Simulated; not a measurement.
# KBiO3 (model cell, started as cubic perovskite with Bi in the octahedra): following an unstable mode

Aim: this structure of KBiO3 (model cell, started as cubic perovskite with Bi in the octahedra) is to be tested for unstable modes, and one is followed downhill.

Calculated with an electronic-structure code; DFT PBEsol, scalar-relativistic, plane waves, PAW; PAW set soft_1.

The structure was built from a prototype and need not be the compound's stable phase.

## (1) Set-up

It takes space group Pm-3m (No. 221, cubic). The conventional cell has a = 4.203 Å, b = 4.203 Å, c = 4.203 Å, α = 90.00°, β = 90.00°, γ = 90.00°. Nearest to K lie 12 O at 2.97 Å. Nearest to Bi lie 6 O at 2.10 Å. O has 2 Bi at 2.10 Å and 4 K at 2.97 Å nearest. Farther neighbours and most contacts between anions are not listed.

## (2) The dispersion

The cell comes from relaxations at this level that are not shown. Stability and thermal properties need the whole zone. Linear response on a 4×4×4 q mesh gives force constants as far as a supercell of that size would.

Contents of input.yaml:

```yaml
crystal:
  lattice:
    - [4.2031162942, 0.0, 0.0]
    - [0.0, 4.2031162942, 0.0]
    - [0.0, 0.0, 4.2031162942]
  atoms:
    - { symbol: K, position: [0.0, 0.0, 0.0] }
    - { symbol: Bi, position: [0.5, 0.5, 0.5] }
    - { symbol: O, position: [0.5, 0.5, 0.0] }
    - { symbol: O, position: [0.5, 0.0, 0.5] }
    - { symbol: O, position: [0.0, 0.5, 0.5] }
kpoints:
  mp_grid: { grid: [8, 8, 8] }
hamiltonian:
  xc: pbesol
  pseudopotentials: { kind: paw, paw: { folder: soft_1 }, xc_functional: pbe }
scf:
  occupations: { method: methfessel_paxton, width: 0.2 }
output:
  eigenvalues: true
phonons:
  method: dfpt
  qmesh: [4, 4, 4]
  temperatures: { t_max: 1000, t_step: 50 }
  qpath:
    path:
      - [[0.0, 0.0, 0.0], [0.0, 0.5, 0.0], [0.5, 0.5, 0.0], [0.0, 0.0, 0.0], [0.5, 0.5, 0.5], [0.0, 0.5, 0.0]]
      - [[0.5, 0.5, 0.5], [0.5, 0.5, 0.0]]
    npoints: 10
```

The run is started by

```
$ dft run input.yaml --threads 4 --pin off --max-ram 16384MiB --backend cpu --events-out ev --progress --plain --runs-dir out
```

Numbers of over 12 decimals in the logs are rounded to 6 here.

Log:

```text
Engine: dft, aarch64-unknown-linux-gnu
Pseudopotentials: kind: paw
Pseudopotential: K, paw, valence charge 9, recommended cutoff 420 eV (normal), soft_1/K.paw
Pseudopotential: Bi, paw, valence charge 15, recommended cutoff 420 eV (normal), soft_1/Bi.paw
Pseudopotential: O, paw, valence charge 6, recommended cutoff 420 eV (normal), soft_1/O.paw
Functional definition: PBEsol
  exchange = pbesol_x
  correlation = pbesol_c
Crystal: 5 atoms, lattice volume = 74.253 Å³
Basis set: ecut = 420 eV, 1419 PW (Γ), exchange–correlation on 60×60×60 points (8 copies of the dense FFT grid, shifted against one another)
Bands: 26, of which v1, the nominal top of the filled ones, is band 21 counted from 1 (20 counted from 0)
Symmetry: 48 space group operations
k-points: 35 of 512
Non-local potential: K, projectors of the file, l = 0: 3, l = 1: 2, l = 2: 2
Non-local potential: Bi, projectors of the file, l = 0: 2, l = 1: 2, l = 2: 2, l = 3: 1
Non-local potential: O, projectors of the file, l = 0: 2, l = 1: 2, l = 2: 1
PAW form: soft (Blöchl's): semilocal exchange-correlation on the pseudo side does not see the compensation charge
PAW frozen core: K, regenerated for the run's functional, and the local potential with it (the file was generated under x = pbe(κ = 0.804, μ = 0.219515), c = pbe(β = 0.066725))
PAW frozen core: Bi, regenerated for the run's functional, and the local potential with it (the file was generated under x = pbe(κ = 0.804, μ = 0.219515), c = pbe(β = 0.066725))
PAW frozen core: O, regenerated for the run's functional, and the local potential with it (the file was generated under x = pbe(κ = 0.804, μ = 0.219515), c = pbe(β = 0.066725))
PAW one-centre angular grid: K, 110 points (default); XC on 64 Gauss nodes
PAW one-centre angular grid: Bi, 590 points (default); XC on 64 Gauss nodes
PAW one-centre angular grid: O, 110 points (default); XC on 64 Gauss nodes
Initial density: superposition of atomic densities (chi_scale 0.1, normalization cell, long waves kept (reshape's long-wave potential 0.00 eV rms))
Initial wavefunctions: pseudopotential atomic-orbital guess
Functional: x = pbesol(κ = 0.804, μ = 0.123457), c = pbesol(β = 0.046)
SCF iter   1: F=—  HF=-15442.248952 eV  |F-HF|=—  |Δ(HF+E_count)|=         —  Δρ=6.09e-2  dr2=2.82e0  ethr=3.10e-3  ⟨swp⟩=5.5  Hψ=4237  notcnv=0
preconditioner: auto → Kerker (q_TF=auto, 2.481 Å⁻¹)  [metal: Δε(μ)=0.042 eV  Ē_g=17.390 eV  σ=0.200 eV  W_gap=0.17  n_scr=18 (ndim 8)  ℏωp=27.3 eV  f_vac=0.000  D(μ)=1.74/eV (n_scr^D=6)]
SCF iter   2: F=—  HF=-15441.640505 eV  |F-HF|=—  |Δ(HF+E_count)|=   6.08e-1  S|Δr|=    0.00e0  Δρ=3.46e-2  dr2=1.32e0  ethr=3.10e-3  ⟨swp⟩=2.1  Hψ=1458  notcnv=0  defer=28
SCF iter   3: F=—  HF=-15441.118084 eV  |F-HF|=—  |Δ(HF+E_count)|=   5.22e-1  S|Δr|=    0.00e0  Δρ=9.30e-3  dr2=1.81e-1  ethr=3.10e-3  ⟨swp⟩=3.2  Hψ=2010  notcnv=0  defer=28
SCF iter   4: F=—  HF=-15441.041006 eV  |F-HF|=—  |Δ(HF+E_count)|=   7.71e-2  S|Δr|=    0.00e0  Δρ=4.07e-3  dr2=2.54e-2  ethr=4.31e-4  ⟨swp⟩=2.5  Hψ=1387  notcnv=0  defer=26
SCF iter   5: F=—  HF=-15441.032849 eV  |F-HF|=—  |Δ(HF+E_count)|=   8.16e-3  S|Δr|=    0.00e0  Δρ=1.32e-3  dr2=2.00e-3  ethr=6.06e-5  ⟨swp⟩=2.1  Hψ=1261  notcnv=0  defer=26
SCF iter   6: F=—  HF=-15441.033432 eV  |F-HF|=—  |Δ(HF+E_count)|=   5.84e-4  S|Δr|=    0.00e0  Δρ=2.43e-4  dr2=4.31e-5  ethr=4.76e-6  ⟨swp⟩=2.0  Hψ=1297  notcnv=0  defer=26
SCF iter   7: F=—  HF=-15441.033510 eV  |F-HF|=—  |Δ(HF+E_count)|=   7.71e-5  S|Δr|=    0.00e0  Δρ=6.30e-5  dr2=3.19e-6  ethr=1.03e-7  ⟨swp⟩=2.9  Hψ=1664  notcnv=0  defer=26
SCF iter   8: F=—  HF=-15441.033520 eV  |F-HF|=—  |Δ(HF+E_count)|=   1.01e-5  S|Δr|=    0.00e0  Δρ=2.15e-5  dr2=4.24e-7  ethr=7.60e-9  ⟨swp⟩=2.4  Hψ=1560  notcnv=0  defer=24
SCF iter   9: F=—  HF=-15441.033521 eV  |F-HF|=—  |Δ(HF+E_count)|=   9.30e-7  S|Δr|=    0.00e0  Δρ=5.43e-6  dr2=2.79e-8  ethr=1.01e-9  ⟨swp⟩=2.3  Hψ=1510  notcnv=0  defer=24
SCF iter  10: F=—  HF=-15441.033521 eV  |F-HF|=—  |Δ(HF+E_count)|=   1.64e-8  S|Δr|=    0.00e0  Δρ=1.07e-6  dr2=6.56e-10  ethr=6.64e-11  ⟨swp⟩=2.3  Hψ=1613  notcnv=0  defer=24
SCF iter  11: F=—  HF=-15441.033521 eV  |F-HF|=—  |Δ(HF+E_count)|=  6.04e-10  S|Δr|=    0.00e0  Δρ=2.08e-7  dr2=2.03e-11  ethr=1.56e-12  ⟨swp⟩=2.0  Hψ=1601  notcnv=0  defer=24
SCF iter  12: F=-15441.033521 eV  HF=-15441.033521 eV  |F-HF|=5.46e-12  |Δ(HF+E_count)|=  6.00e-11  S|Δr|=    0.00e0  Δρ=5.29e-8  dr2=1.44e-12  ethr=1.00e-12  ⟨swp⟩=11.1  Hψ=4733  notcnv=0
SCF 1 converged in 12 iterations: F = -15441.033521 eV  dr2 = 1.44e-12
  greatest PAW one-centre occupation: 0.993 electrons in one spin orbital (limit 2), on the Bi atom at site 1 (counted from 0), in its partial waves of l = 2
Initial density: read from a saved state, or passed on in memory by an earlier SCF of this step, an earlier step, the calling program or the single point that the run made first
iter 1 solved again at ethr=2.23e-8 eV; its pass at ethr=3.10e-3 eV (dr2=9.35e-6 eV) is discarded
SCF iter   1: F=—  HF=-15441.033523 eV  |F-HF|=—  |Δ(HF+E_count)|=         —  Δρ=4.14e-7  dr2=7.69e-11  ethr=2.23e-8  ⟨swp⟩=3.8  Hψ=7232  notcnv=0
eigensolver tolerance schedule: the retry pair's looser diagonalisation over-reported the residual by 121474.55 of it (diagonalisation noise at 6.82 of the residual, at the tolerance the schedule requests for it); recorded, not acted on — ethr = c·dr2/N_el stays at c = 1.0e-1
preconditioner: auto → LDOS  [metal: Δε(μ)=0.052 eV  Ē_g=18.650 eV  σ=0.200 eV  W_gap=0.22  n_scr=18 (ndim 8)  ℏωp=27.9 eV  f_vac=0.023  D(μ)=2.36/eV (n_scr^D=18)  β→1.0]
SCF iter   2: F=—  HF=-15441.033521 eV  |F-HF|=—  |Δ(HF+E_count)|=   1.99e-6  S|Δr|=    0.00e0  Δρ=5.74e-7  dr2=1.48e-10  ethr=1.00e-12  ⟨swp⟩=3.4  Hψ=1974  notcnv=0
SCF iter   3: F=—  HF=-15441.033521 eV  |F-HF|=—  |Δ(HF+E_count)|=  3.64e-11  S|Δr|=    0.00e0  Δρ=2.59e-7  dr2=3.01e-11  ethr=1.00e-12  ⟨swp⟩=1.0  Hψ=910  notcnv=0
SCF iter   4: F=—  HF=-15441.033521 eV  |F-HF|=—  |Δ(HF+E_count)|=  1.82e-12  S|Δr|=    0.00e0  Δρ=1.82e-7  dr2=1.53e-11  ethr=1.00e-12  ⟨swp⟩=1.0  Hψ=910  notcnv=0
SCF iter   5: F=-15441.033521 eV  HF=-15441.033521 eV  |F-HF|=1.82e-12  |Δ(HF+E_count)|=    0.00e0  S|Δr|=    0.00e0  Δρ=6.85e-8  dr2=2.14e-12  ethr=1.00e-12  ⟨swp⟩=2.8  Hψ=1901  notcnv=0
SCF 2 converged in 5 iterations: F = -15441.033521 eV  dr2 = 2.14e-12
phonons: the bands overlap, so this run is a metal and interpolates without the dipole-dipole term. If the crystal is really an insulator or semiconductor, its LO-TO splitting is missing
NSCF: frozen V_eff on 35 k-points
NSCF: frozen V_eff on 125 k-points
DFPT response loops at q = (0, 0, 0) (fractional): preconditioner auto → Kerker (q_TF=auto, 2.481 Å⁻¹) (partly filled bands, converged f_vac=0.023); β = 1.00, the filter's whole step (`scf.mixing.beta` (0.50) is not read by the response loops under this deck's `scf.mixing.preconditioner`; to damp them name `kerker` or `kerker_dos`, under which they read `scf.mixing.beta`, and type it under 1.00, their step now; both keys bind the ground state too); Broyden in place of MSR1
NSCF: frozen V_eff on 400 k-points
DFPT response loops at q = (0, 0, 0.25) (fractional): mixed as the last ones told, above
NSCF: frozen V_eff on 250 k-points
DFPT response loops at q = (0, 0, -0.5) (fractional): mixed as the last ones told, above
NSCF: frozen V_eff on 640 k-points
DFPT response loops at q = (0, 0.25, 0.25) (fractional): mixed as the last ones told, above
NSCF: frozen V_eff on 400 k-points
DFPT response loops at q = (0, 0.25, -0.5) (fractional): mixed as the last ones told, above
NSCF: frozen V_eff on 250 k-points
DFPT response loops at q = (0, -0.5, -0.5) (fractional): mixed as the last ones told, above
NSCF: frozen V_eff on 1024 k-points
DFPT response loops at q = (0.25, 0.25, 0.25) (fractional): mixed as the last ones told, above
NSCF: frozen V_eff on 640 k-points
DFPT response loops at q = (0.25, 0.25, -0.5) (fractional): mixed as the last ones told, above
NSCF: frozen V_eff on 400 k-points
DFPT response loops at q = (0.25, -0.5, -0.5) (fractional): mixed as the last ones told, above
NSCF: frozen V_eff on 250 k-points
DFPT response loops at q = (-0.5, -0.5, -0.5) (fractional): mixed as the last ones told, above
SCF converged after 12 iterations
Stability not checked: this state was not tested for a lower state beside it, because cold or Methfessel-Paxton smearing, or corrected tetrahedra, fill the levels in a way that the test cannot read (fill_not_monotonic; see scf.lower_state_search)
Free energy (F): -15441.033521 eV
Harris-Foulkes:  -15441.033521 eV  (|F-HF|=5.46e-12)
Internal energy: -15441.030039 eV  (E = F + TS)
E sigma→0 (E₀):  -15441.032650 eV
Entropy (-TS):   -0.003482 eV (-0.696 meV/atom)
Fermi energy:    7.032246 eV
--- Per-component energies (eV) ---
  E_band       = -187.678976
  E_kinetic    = 1011.294973
  E_local      = -2816.506326  (includes V_loc(G=0)·N_el)
  E_nonlocal   = 586.818886
  E_hartree    = 1026.696765
  E_xc         = -492.650057
  E_vxc        = -563.293937  (∫ρ·V_xc dr)
  E_paw        = -11746.391600  (= ΣΔE_a)
  E_vpaw       = -459.388698  (= ΣTr[D̂ρ^β])
  E_aug_tail   = 0.002566  (compensation charges beyond the density's cutoff)
  E_ewald      = -3010.598790
  E_core_change = 0.303543  (= ΣΔE_core)
  E_smearing   = -0.003482  (= −TS)
  E_closure    = 0.000000  (closes the sum)
  Σ components = -15441.033521   (vs F -15441.033521, Δ=0.00e0)
--- Band table (eV; the first three rows and the last of 35) ---
  k-point 0: bands = [... 17 lower, 6.1580, 6.1580, 6.1835, 6.1835, 6.1835, 13.6273, 14.9932, 14.9932, ... 1 higher]
  k-point 1: bands = [... 17 lower, 6.1454, 6.1454, 6.1608, 6.1608, 6.2609, 13.8644, 15.1464, 15.1628, ... 1 higher]
  k-point 2: bands = [... 17 lower, 6.1047, 6.1047, 6.1170, 6.1170, 6.9670, 14.4301, 15.5685, 15.5876, ... 1 higher]
  k-point 34: bands = [... 17 lower, 6.0490, 7.0896, 7.0896, 7.0896, 12.3380, 12.3380, 12.3380, 12.6103, ... 1 higher]
--- Phonons (Γ-DFPT): 4 representative perturbations + reference (Σ response iterations 13) ---
  ASR residual: 2.781e-5 → 0.000e0 eV/Å²; symmetrization residual: 5.164e-6 eV/Å²
  ASR residual per site (eV/Å²): 1.26e-5 5.23e-6 2.78e-5 2.78e-5 2.78e-5
  Γ frequencies (cm⁻¹): 0.00 0.00 0.00 101.95 101.95 101.95 120.11 120.11 120.11 131.11 131.11 131.11 548.70 548.70 548.70
--- Phonons (arbitrary-q DFPT): 10 irreducible q on the 4×4×4 mesh ---
  q = [0.0000, 0.0000, 0.0000] (star 1, of the zone-centre solve; hermiticity 6.21e-7, symmetrization 2.20e-13): -0.00 0.00 0.00 101.95 101.95 101.95 120.11 120.11 120.11 131.11 131.11 131.11 548.70 548.70 548.70
  q = [0.0000, 0.0000, 0.2500] (star 6, 9 solved perturbations in 1560 linear systems a pass and spin channel, the states on 200 of 512 k-point pairs; hermiticity 8.36e-7, symmetrization 1.74e-13): 50.41 50.41 89.08 104.74 109.33 109.33 121.96 121.96 126.99 126.99 137.46 154.98 543.16 554.71 554.71
  q = [0.0000, 0.0000, -0.5000] (star 3, 9 solved perturbations in 975 linear systems a pass and spin channel, the states on 125 of 512 k-point pairs; hermiticity 2.15e-7, symmetrization 1.01e-12): 72.14 72.14 80.79 116.92 116.92 121.31 121.31 121.73 121.73 132.13 151.19 194.12 495.32 560.55 560.55
  q = [0.0000, 0.2500, 0.2500] (star 12, 9 solved perturbations in 2460 linear systems a pass and spin channel, the states on 320 of 512 k-point pairs; hermiticity 5.63e-7, symmetrization 1.70e-13): -80.94 69.91 98.56 101.19 111.85 115.62 121.29 124.45 126.97 141.15 158.98 203.49 502.02 560.85 577.31
  q = [0.0000, 0.2500, -0.5000] (star 12, 15 solved perturbations on 200 of 512 k-point pairs; hermiticity 7.77e-7, symmetrization 1.65e-14): -116.79 84.80 104.30 104.68 112.75 117.05 124.78 124.86 126.08 159.86 187.11 235.19 476.69 567.10 591.31
  q = [0.0000, -0.5000, -0.5000] (star 3, 9 solved perturbations in 975 linear systems a pass and spin channel, the states on 125 of 512 k-point pairs; hermiticity 4.56e-7, symmetrization 1.44e-13): -136.82 92.84 92.84 93.41 116.71 125.42 125.42 129.80 129.80 197.00 197.00 261.73 436.36 573.69 622.34
  q = [0.2500, 0.2500, 0.2500] (star 8, 4 solved perturbations in 1376 linear systems a pass and spin channel, the states on 512 of 512 k-point pairs; hermiticity 4.15e-7, symmetrization 6.33e-13): -92.93 -65.00 -65.00 109.47 109.47 112.67 143.49 151.14 151.14 183.13 183.13 213.40 505.87 505.87 606.95
  q = [0.2500, 0.2500, -0.5000] (star 12, 9 solved perturbations in 2460 linear systems a pass and spin channel, the states on 320 of 512 k-point pairs; hermiticity 6.15e-7, symmetrization 1.23e-13): -119.96 -109.42 -71.74 110.53 114.60 123.61 144.63 155.73 184.33 189.94 207.51 237.25 473.29 510.83 630.10
  q = [0.2500, -0.5000, -0.5000] (star 6, 9 solved perturbations in 1560 linear systems a pass and spin channel, the states on 200 of 512 k-point pairs; hermiticity 4.73e-7, symmetrization 5.32e-14): -137.82 -114.19 -114.19 120.54 120.54 122.76 148.16 187.03 187.03 215.47 215.47 250.58 435.85 502.10 643.74
  q = [-0.5000, -0.5000, -0.5000] (star 1, 4 solved perturbations in 350 linear systems a pass and spin channel, the states on 125 of 512 k-point pairs; hermiticity 1.40e-7, symmetrization 1.88e-12): -138.59 -138.59 -138.59 128.34 128.34 128.34 187.72 187.72 187.72 239.38 239.38 239.38 434.22 434.22 650.72
  sum rule: each row above includes the acoustic sum rule's correction from the zone centre's row sums; it moved no ω² by more than (0.69 cm⁻¹)²
  mesh force constants: q→R imaginary residual 6.61e-19; ASR residual 2.781e-5 → 0.000e0 eV/Å²; symmetrization residual 1.066e-14 eV/Å²
  interpolated dispersion: 62 rows × 15 modes
  density of states and harmonic sums: on the 16×16×16 q-mesh, interpolated from the force constants of a 4×4×4 supercell (no non-analytic term)
  largest difference from the sums on the solved wave vectors: F 4.55e-2 eV, S 5.41e-5 and C_V 1.65e-5 eV/K
  zero-point energy: 0.188792 eV/cell   skipped modes (ω ≤ 0): 260, of them read as no rigid motion or as one in doubt: 257 (1.634e0 modes/cell left out, lowest -138.59 cm⁻¹)   left out of the sums: 1.09e-1 of the cell's modes: C_V's classical limit lies that fraction below 3 k_B per atom; for a crystal, a wire or a layer, F and S can be off by more, and a phonons.interpolated_qmesh denser along its periods is the remedy for the sampling
```

The job ended after 10 min (4 threads of Arm Neoverse V2, shared host; peak memory 2.5 GiB).

This step gave:

| Quantity | Value |
| --- | --- |
| volume per atom | 14.85 Å³ |
| gap on the k-mesh | 0 eV |
| sum-rule residual before enforcement | 2.78e-5 eV/Å² |
| lowest frequency on the path | -138.6 cm⁻¹ |
| point group | m-3m |
| highest frequency on the path or at a solved wavevector | 650.7 cm⁻¹ |
| highest optical mode at the zone centre (no LO-TO term) | 548.7 cm⁻¹ |
| lowest optical zone-centre mode | 102.0 cm⁻¹ |
| lowest mode on the q mesh (acoustic modes at Γ apart) | -138.6 cm⁻¹ |

Frequencies (cm⁻¹) solved at each irreducible wavevector; negative means imaginary. Frequencies by wavevector, by row:

```csv
q in reciprocal lattice units,star,mode 1,mode 2,mode 3,mode 4,mode 13,mode 14,mode 15
0 0 0,1,0,0,0,102,548.7,548.7,548.7
0 0 0.25,6,50.4,50.4,89.1,104.7,543.2,554.7,554.7
0 0 -0.5,3,72.1,72.1,80.8,116.9,495.3,560.5,560.5
0 0.25 0.25,12,-80.9,69.9,98.6,101.2,502,560.9,577.3
0 0.25 -0.5,12,-116.8,84.8,104.3,104.7,476.7,567.1,591.3
0 -0.5 -0.5,3,-136.8,92.8,92.8,93.4,436.4,573.7,622.3
0.25 0.25 0.25,8,-92.9,-65,-65,109.5,505.9,505.9,607
0.25 0.25 -0.5,12,-120,-109.4,-71.7,110.5,473.3,510.8,630.1
0.25 -0.5 -0.5,6,-137.8,-114.2,-114.2,120.5,435.9,502.1,643.7
-0.5 -0.5 -0.5,1,-138.6,-138.6,-138.6,128.3,434.2,434.2,650.7
```

Interpolated from a 4×4×4 q mesh. The phonon branches at the labelled points (cm⁻¹):

| point | branch 1 | branch 2 | branch 3 | branch 4 | branch 12 | branch 13 | branch 14 | branch 15 |
| --- | --- | --- | --- | --- | --- | --- | --- | --- |
| Γ | 0 | 0 | 0 | 102 | 131 | 549 | 549 | 549 |
| halfway | 50 | 50 | 89 | 105 | 155 | 543 | 555 | 555 |
| X | 72 | 72 | 81 | 117 | 194 | 495 | 560 | 560 |
| halfway | -117 | 85 | 104 | 105 | 235 | 477 | 567 | 591 |
| M | -137 | 93 | 93 | 93 | 262 | 436 | 574 | 622 |
| halfway | -81 | 70 | 99 | 101 | 204 | 502 | 561 | 577 |
| Γ | 0 | 0 | 0 | 102 | 131 | 549 | 549 | 549 |
| halfway | -93 | -65 | -65 | 110 | 213 | 506 | 506 | 607 |
| R | -139 | -139 | -139 | 128 | 239 | 434 | 434 | 651 |
| halfway | -120 | -109 | -72 | 110 | 237 | 473 | 511 | 630 |
| X | 72 | 72 | 81 | 117 | 194 | 495 | 560 | 560 |
| jump to R | -139 | -139 | -139 | 128 | 239 | 434 | 434 | 651 |
| halfway | -138 | -114 | -114 | 120 | 251 | 436 | 502 | 644 |
| M | -137 | 93 | 93 | 93 | 262 | 436 | 574 | 622 |

Symmetry leaves 10 wavevectors to solve. The lowest mode among them, the acoustic zeros apart, lies at q = (-0.5, -0.5, -0.5) and is imaginary, 138.6i cm⁻¹, so the energy falls along it.

## (3) The mode frozen in, largest atomic shift 0 Å

The mode followed lies at q = (-0.5, -0.5, -0.5) with frequency 138.6i cm⁻¹ and is 3-fold degenerate, the softest among the wavevectors solved. At small amplitude the distorted cell has space group no. 74 by a symmetry search on the positions. The undistorted cell that holds it gives the zero of energy on the same k mesh.

System of this step: KBiO3 (model cell, started as cubic perovskite with Bi in the octahedra). The structure is cubic, space group Pm-3m (No. 221). The conventional cell has a = 4.203 Å, b = 4.203 Å, c = 4.203 Å, α = 90.00°, β = 90.00°, γ = 90.00°. Nearest to K lie 12 O at 2.97 Å. Bi has 6 O at 2.10 Å nearest. O has 2 Bi at 2.10 Å and 4 K at 2.97 Å nearest. Farther neighbours and most contacts between anions are not listed.

input.yaml, the sections that differ from step 2:

```yaml
crystal:
  lattice:
    - [4.2031162942, 4.2031162942, 0.0]
    - [4.2031162942, 0.0, 4.2031162942]
    - [4.2031162942, 0.0, -4.2031162942]
  atoms:
    - { symbol: K, position: [0.0, 0.0, 0.0] }
    - { symbol: K, position: [0.0, 0.5, 0.5] }
    - { symbol: Bi, position: [0.5, 0.25, 0.75] }
    - { symbol: Bi, position: [0.5, 0.75, 0.25] }
    - { symbol: O, position: [0.5, 0.0, 0.0] }
    - { symbol: O, position: [0.5, 0.5, 0.5] }
    - { symbol: O, position: [0.0, 0.5, 0.0] }
    - { symbol: O, position: [0.0, 0.0, 0.5] }
    - { symbol: O, position: [0.5, 0.0, 0.5] }
    - { symbol: O, position: [0.5, 0.5, 0.0] }
output:
  forces: true
  stress: true
  eigenvalues: true
# kpoints, hamiltonian, scf: as in step 2
# phonons: removed
```

Log:

```text
[...]
Crystal: 10 atoms, lattice volume = 148.506 Å³
Basis set: ecut = 420 eV, 2891 PW (Γ), exchange–correlation on 80×80×80 points (8 copies of the dense FFT grid, shifted against one another)
Bands: 52, of which v1, the nominal top of the filled ones, is band 42 counted from 1 (41 counted from 0)
Symmetry: 96 space group operations
[...]
k-points: 29 of 512
[...]
k-point 0: bands = [... 38 lower, 6.1785, 6.1785, 7.0839, 7.0839, 7.0839, 12.3456, 12.3456, 12.3456, ... 6 higher]
  k-point 1: bands = [... 38 lower, 6.1883, 6.2095, 6.9920, 6.9920, 7.0457, 11.5807, 12.6391, 12.6391, ... 6 higher]
  k-point 2: bands = [... 38 lower, 6.2996, 6.4599, 6.8127, 6.8127, 6.9386, 10.5717, 13.3767, 13.3767, ... 6 higher]
  k-point 28: bands = [... 38 lower, 6.0283, 6.0283, 6.6625, 6.6625, 9.5908, 9.5908, 14.3238, 14.3238, ... 6 higher]
[key lines of the parts left out:]
SCF converged after 9 iterations
Free energy (F): -30882.078149 eV
Fermi energy:    7.012186 eV
P = ⅓ Tr σ = 0.2827 GPa (2.827 kbar)
```

Wall time 3.9 s (4 threads); peak memory 0.56 GiB.

Numbers from this step:

- pressure: 0.2827 GPa
- energy from the undistorted cell: 0 meV/atom

The run ends at a pressure of 0.28 GPa.

(Part 1 of 3 ends here.)

[Logs are printed without paths, hosts, clocks, repeated set-up lines and the standing remarks that a program may print on its own settings, such as how far it seeks lower states.]

[Hosts, paths, dates, database ids (printed as entryN), source tags and the programs' standing remarks are cut or masked in the printed files.]
